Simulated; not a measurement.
Records of electronic-structure calculations.

### Pd in Cu(111), 2x2: scattering by a point defect

The cell holds 44 atoms: 43 Cu and 1 Pd. Its edges and angles: a = 5.112 Å, b = 5.112 Å, c = 23.005 Å, α = 86.8°, β = 93.2°, γ = 120.0°. It derives from Cu. Regions: lead, 24 atoms (24 Cu); scattering region, 20 atoms (19 Cu and 1 Pd). The structure is stacked along c, and the current runs across the ab planes.

- method: plane-wave DFT, PBE, PAW files; relaxation with the lead's layers held; PAW set soft_1 (and 2 further levels or steps)
- program: unnamed code
- settings of one run: cutoff 420 eV, 5×5×1 k-mesh, Fermi-Dirac occupations, smearing width 0.1 eV, face Cu(111), defect Pd, site substitutional, lateral cell 2x2, PAW set soft 1
- cost: 3 runs, 15 min in all on 4 threads of Arm Neoverse V1, shared host (the runs of this entry)
- notes: This run has no spin polarisation although its electron count is odd.
- share of channels that pass, rigid: 0.944
- area resistance, rigid: 0.0555 fΩ m²
- resistivity per at.% from the area resistance, times 3/4, rigid: 0.798 µΩ cm
- share of channels that pass, relaxed: 0.922
- area resistance, relaxed: 0.0767 fΩ m²
- resistivity per at.% from the area resistance, times 3/4, relaxed: 1.10 µΩ cm

The plane of defects adds 0.077 fΩ m². Scaled to one atomic per cent that is 1.5 µΩ cm as it stands and 1.1 with the factor 3/4 for isotropic scattering on a spherical Fermi surface. These are rough estimates of the dilute value, not bounds. One Pd in each 2x2 cell reflects 7.8 % of the lead's channels.

[Hosts, paths, dates, database ids (printed as entryN), source tags and the programs' standing remarks are cut or masked in the printed files.]
